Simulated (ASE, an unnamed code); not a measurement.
## Random rock-salt alloy of CaS and PbS (64 atoms): cheaper and dearer calculations compared

One fixed geometry of random rock-salt alloy of CaS and PbS (64 atoms) is solved on a ladder of settings. A setting counts as converged where the r.m.s. difference of forces stays under 1 % of the r.m.s. force.

Calculated with the unnamed code; Kohn-Sham DFT, PBE, PAW (set soft_2), plane waves.

Report form: the programs' logs are mostly left out.

### Step 1. Starting point

The cell holds 64 atoms: 24 Ca, 32 S and 8 Pb. Its edges and angles: a = 11.503 Å, b = 11.503 Å, c = 11.503 Å, α = 90.0°, β = 90.0°, γ = 90.0°. It derives from CaS (rock-salt) and PbS, repeated 2×2×2. Rock-salt CaS, 2 x 2 x 2 conventional cells, 8 of 32 Ca sites given to Pb at random (x = 0.250), lattice by Vegard's rule (a = 5.752 Å); not relaxed, displaced by a Gaussian of 0.02 Å.

Limits known from the start: The host structure and its lattice constant were typed by rule, without a check against the phase diagram. Only the Γ point is sampled in the main run, in a cell whose shortest periodic width is 12 Å. The levels lack spin–orbit coupling, which is large for the heavy elements here.

### Step 2. Plane-wave single point

This run is the reference for what follows, at a cutoff of 420 eV.

input.yaml reads:

```yaml
crystal:
  lattice:
    - [11.503, 0.0, 0.0]
    - [0.0, 11.503, 0.0]
    - [0.0, 0.0, 11.503]
  atoms:
    - { symbol: Ca, position: [0.00096, 0.00458, 0.00048] }
    - { symbol: S, position: [0.25057, 0.00289, 0.99925] }
    - { symbol: Pb, position: [0.9997, 0.25123, 0.24903] }
    - { symbol: S, position: [0.25231, 0.24831, 0.24741] }
    - { symbol: Ca, position: [0.24917, 0.99898, 0.25242] }
    - { symbol: S, position: [0.99996, 0.99994, 0.24783] }
    - { symbol: Ca, position: [0.24804, 0.24855, 0.00027] }
    - { symbol: S, position: [0.00121, 0.24888, 0.00083] }
[... 52 atom lines left out ...]
    - { symbol: Pb, position: [0.75252, 0.49989, 0.74778] }
    - { symbol: S, position: [0.50095, 0.50061, 0.74788] }
    - { symbol: Ca, position: [0.74894, 0.75226, 0.49997] }
    - { symbol: S, position: [0.50125, 0.74731, 0.50004] }
kpoints:
  mp_grid: { grid: [1, 1, 1] }
hamiltonian:
  xc: pbe
scf:
  occupations: { method: fermi_dirac, width: 0.05 }
output:
  forces: true
  stress: true
  populations: intrinsic
  dos:
    method: { smearing: { sigma: 0.15 } }
    de: 0.1
    projected: { site_lists: { Ca: [Ca], Pb: [Pb], S: [S] } }
  eigenvalues: true
  write_density: true
  write_potential: true
  volumetric_format: npy
```

Launch:

```bash
> dft run input.yaml --threads 8 --pin off --max-ram 15872MiB --backend cpu --events-out ev --progress --plain --runs-dir out
```

It took 20 s on 8 threads of Arm Neoverse N1, shared host; peak memory 1.8 GiB.

Read from the output:

```yaml
free_energy: -167831.9241 eV
free_energy_per_atom: -2622.3738 eV/atom
scf_cycles: 8
pressure: 2.017 GPa
r_m_s_force_component: 0.2621 eV/Å
longest_force: 1.013 eV/Å
fermi_energy: 8.112 eV
spacing_of_highest_filled_and_lowest_empty_level: 1.895 eV
```

The r.m.s. force component of 0.26 eV/Å and the pressure of 2.0 GPa set the scale for the differences below.

### Step 3. K-mesh 2×2×2

A denser mesh tests the sampling of the Brillouin zone.

input.yaml, the sections that differ from step 2:

```yaml
kpoints:
  mp_grid: { grid: [2, 2, 2] }
output:
  forces: true
  stress: true
  populations: true
  dos:
    method: { smearing: { sigma: 0.1 } }
    de: 0.1
    projected: { site_lists: { Ca: [Ca], Pb: [Pb], S: [S] } }
  eigenvalues: true
# crystal, hamiltonian, scf: as in step 2
```

It took 2.7 min on 8 threads; peak memory 12 GiB.

The program notes that it cut back its work space to fit the memory limit.

Forces differ from the reference by 24 meV/Å r.m.s., 9.1 % of their size, far over a tolerance of 1 %; the energy by -10 meV/atom, the pressure by -0.21 GPa and the gap by -0.048 eV. It took 2.7 min and 7 cycles; the reference's time can't be set against it, since the two runs asked for unlike analyses. This is the tighter run, so the reference isn't converged in this setting (nor is this run shown to be).

### Step 4. JTH PAW set (1800 eV)

The potentials are swapped, which tests an error that a higher cutoff doesn't remove. Both sets freeze the same number of core electrons. Besides, the cutoff goes from 420 to 1800 eV.

This step: Kohn-Sham DFT, PBE, PAW (jth set), plane waves (unnamed code).

input.yaml, the sections that differ from step 3:

```yaml
kpoints:
  mp_grid: { grid: [1, 1, 1] }
hamiltonian:
  xc: pbe
  pseudopotentials: { kind: paw, source: jth }
output:
  forces: true
  stress: true
  populations: intrinsic
  dos:
    method: { smearing: { sigma: 0.08 } }
    de: 0.1
    projected: { site_lists: { Ca: [Ca], Pb: [Pb], S: [S] } }
  eigenvalues: true
# crystal, scf: as in step 3
```

Elapsed: 3.4 min, on 8 threads; peak memory 14 GiB; 26 min of CPU time.

Notices of the run: radial quadrature taken.

Keys that differ from the reference: hamiltonian.pseudopotentials.kind = "paw" and hamiltonian.pseudopotentials.source = "jth".

Forces differ from the reference by 2.2 meV/Å r.m.s., 0.85 % of their size; the gap by +0.0079 eV. It took 3.4 min and 12 cycles; the reference's time can't be set against it, since the two runs asked for unlike analyses.

### Step 5. Functional PBE0

PBE0 mixes in a quarter of exact exchange at all ranges.

This step: Kohn-Sham DFT, PBE0, PAW (set soft_2), plane waves (unnamed code).

Edit input.yaml of step 4 so:

```diff
@@ -10,4 +10,3 @@
 hamiltonian:
-  xc: pbe
-  pseudopotentials: { kind: paw, source: jth }
+  xc: pbe0
 scf:
@@ -19,3 +18,3 @@
   dos:
-    method: { smearing: { sigma: 0.08 } }
+    method: { smearing: { sigma: 0.1 } }
     de: 0.1
```

The job ended after 5.4 min (8 threads; peak memory 4.1 GiB).

The program notes that the exchange threshold is loose for the stress and the SCF threshold is loose for the stress.

Forces differ from the reference by 14 meV/Å r.m.s., 5.3 % of their size; the pressure by -0.71 GPa and the gap by +1.5 eV. It took 5.4 min and 19 cycles; the reference's time can't be set against it, since the two runs asked for unlike analyses.

### Step 6. Accuracy low

The program's preset is set to low. The cutoff stays at 420 eV, so this doesn't test the plane-wave basis.

This step: Kohn-Sham DFT, PBE, PAW (set soft_2), plane waves (unnamed code).

input.yaml, the sections that differ from step 5:

```yaml
hamiltonian:
  xc: pbe
output:
  forces: true
  stress: true
  populations: true
  dos:
    method: { smearing: { sigma: 0.15 } }
    de: 0.1
    projected: { site_lists: { Ca: [Ca], Pb: [Pb], S: [S] } }
  eigenvalues: true
accuracy: low
# crystal, kpoints, scf: as in step 5
```

The job ended after 17 s (8 threads; peak memory 1.8 GiB; 2.1 min of CPU time).

Forces differ from the reference by 0 meV/Å r.m.s., 2.0e-4 % of their size. The change had no effect here: energy, forces and cycles are those of the reference.

### Step 7. What each setting buys

Each row is set against the plane-wave reference (Kohn-Sham DFT, PBE, PAW (set soft_2), plane waves; r.m.s. force component 0.262 eV/Å). Energies are set beside the reference only for runs with its functional, potentials and electron count. Times are for 8 threads of Arm Neoverse N1, shared host. The reference's time includes grids, which some other runs skip.

```
                  run  Δ force, r.m.s. (meV/Å)  share of r.m.s. force (%)  Δ energy (meV/atom)  Δ pressure (GPa)  Δ gap (eV)  cycles     time  host memory (GiB)
            reference                        -                          -                    -                 -           -       8     20 s                1.8
         k-mesh 2×2×2                     23.9                       9.13                -10.1            -0.210     -0.0475       7  2.7 min                 12
JTH PAW set (1800 eV)                     2.23                      0.850                    -            0.0135      0.0079      12  3.4 min                 14
      functional PBE0                     13.8                       5.25                    -            -0.713        1.54      19  5.4 min                4.1
         accuracy low                        0                     2.0e-4                    0                 0           0       8     17 s                1.8
```

### Step 8. What the reference run shows

With the settings judged, the reference run is read for its physics.

Length of the force by element:

```
element  coordination  atoms  mean length of the force (eV/Å)  spread   least   most
     Ca           all     24                            0.172  0.0493  0.0627  0.263
     Pb           all      8                            0.220  0.0786  0.0544  0.340
      S           all     32                            0.565   0.235  0.0749   1.01
```

Intrinsic-atomic-orbital charges by element:

```
element  coordination  atoms  mean charge (e)  spread  least    most
     Ca           all     24             1.56  0.0172   1.53    1.59
     Pb           all      8            0.390  0.0258  0.337   0.416
      S           all     32            -1.27   0.168  -1.57  -0.857
```

Charge against the make-up of the first shell:

```
Pb neighbours of S  atoms  mean charge (e)
                 0      3            -1.56
                 1     16            -1.35
                 2      8            -1.17
                 3      4            -1.01
                 4      1           -0.857
```

States in the cell by windows of 1 eV, zero at the Fermi level; the larger projections on atomic orbitals stand beside the total:

```
from (eV)  to (eV)  total   S p  Pb p   S s  Pb d
      -18      -17   58.2   0.2   0.0   0.3  57.7
      -17      -16   21.8   0.0   0.0   0.1  21.7
      -16      -14    0.0   0.0   0.0   0.0   0.0
      -14      -13    7.4   0.1   0.3   5.1   0.0
      -13      -12   56.3   0.1   2.6  48.8   0.4
      -12      -11    0.2   0.0   0.0   0.2   0.0
      -11      -10    0.0   0.0   0.0   0.0   0.0
      -10       -9    0.1   0.0   0.0   0.0   0.0
       -9       -8   11.8   2.7   0.0   1.2   0.0
       -8       -7    4.1   0.8   0.0   0.7   0.0
       -7       -6    0.0   0.0   0.0   0.0   0.0
       -6       -5    1.8   1.2   0.6   0.0   0.0
       -5       -4   38.6  28.5   5.6   0.6   0.0
       -4       -3   56.4  47.8   3.0   0.6   0.0
       -3       -2   79.0  73.2   0.6   0.1   0.1
       -2       -1   12.3   9.8   0.1   0.1   0.0
       -1        0    3.9   2.7   0.0   0.0   0.0
        0        1    3.3   0.0   0.0   0.0   0.0
        1        2   22.5   0.7   5.6   0.9   0.0
        2        3   26.2   2.9   9.0   1.3   0.0
```

Between -26 and -18 eV lie 144 more states.

The stored curve holds about 496 of the 544 electrons; the rest, give or take the few that broadening carries across the Fermi level, lie in deeper levels below its range.

The levels nearest the highest filled one (over half full), pooled over k-points and spins:

```
level less the highest filled one (eV)  occupation
                                -0.990           2
                                -0.949           2
                                -0.514           2
                               -0.0816           2
                               -0.0522           2
                                     0           2
                                  1.90           0
                                  1.90           0
                                  1.91           0
                                  2.26           0
                                  2.30           0
                                  2.32           0
```

Electrostatic potential energy in the ac plane at fractional y = 0.000, with atoms of Ca and S and Pb within 0.2 Å of it. With pseudopotentials it is smooth inside the atoms' cores, unlike the true potential.

Ten even steps from '0' (-50 eV) to '9' (10 eV), each cell a mean:
```
02689953447998510268985344799851
67899987679999865689998768999986
99999999999999999999999999999999
99999998889999999999999888999999
46899874358999754689986335799975
43699830016898434369973001689844
34799840016898534379984102699853
68999976568999876799998667899987
99999999999999999999999999999999
78999999999999988899999999999988
33689975469998743579997545899853
53389844437997400168984443699634
43489853447998400268995334799733
45799986679999765689998767999974
89999999999999999999999999999999
99999988889999999999999888999999
46899863357999754689986335799975
43699730016898434369973001689843
43799841026998534379984102699853
67999986678999876799997667899987
99999999999999999999999999999999
88999999999999988899999999999998
35799975468998643579997546899864
01589844436998400158984443799740
```
Columns run along a (11.5 Å; values clipped at the 3rd and 97th percentile), rows up along c (11.5 Å). Atoms in or near the plane, at fractional coordinates: Ca at (0.00, 0.00), S at (0.25, 0.00), Ca at (0.25, 0.25), S at (0.00, 0.25), Pb at (0.00, 0.50), S at (0.25, 0.50), Ca at (0.25, 0.75), S at (0.00, 0.75), Ca at (0.50, 0.00), S at (0.75, 0.00), Ca at (0.75, 0.25), S at (0.50, 0.25), Ca at (0.50, 0.50), S at (0.75, 0.50) and more.

[end of part 1 of 2]

[Logs are printed without paths, hosts, clocks, repeated set-up lines and the standing remarks that a program may print on its own settings, such as how far it seeks lower states.]

[Hosts, paths, dates, database ids (printed as entryN), source tags and the programs' standing remarks are cut or masked in the printed files.]
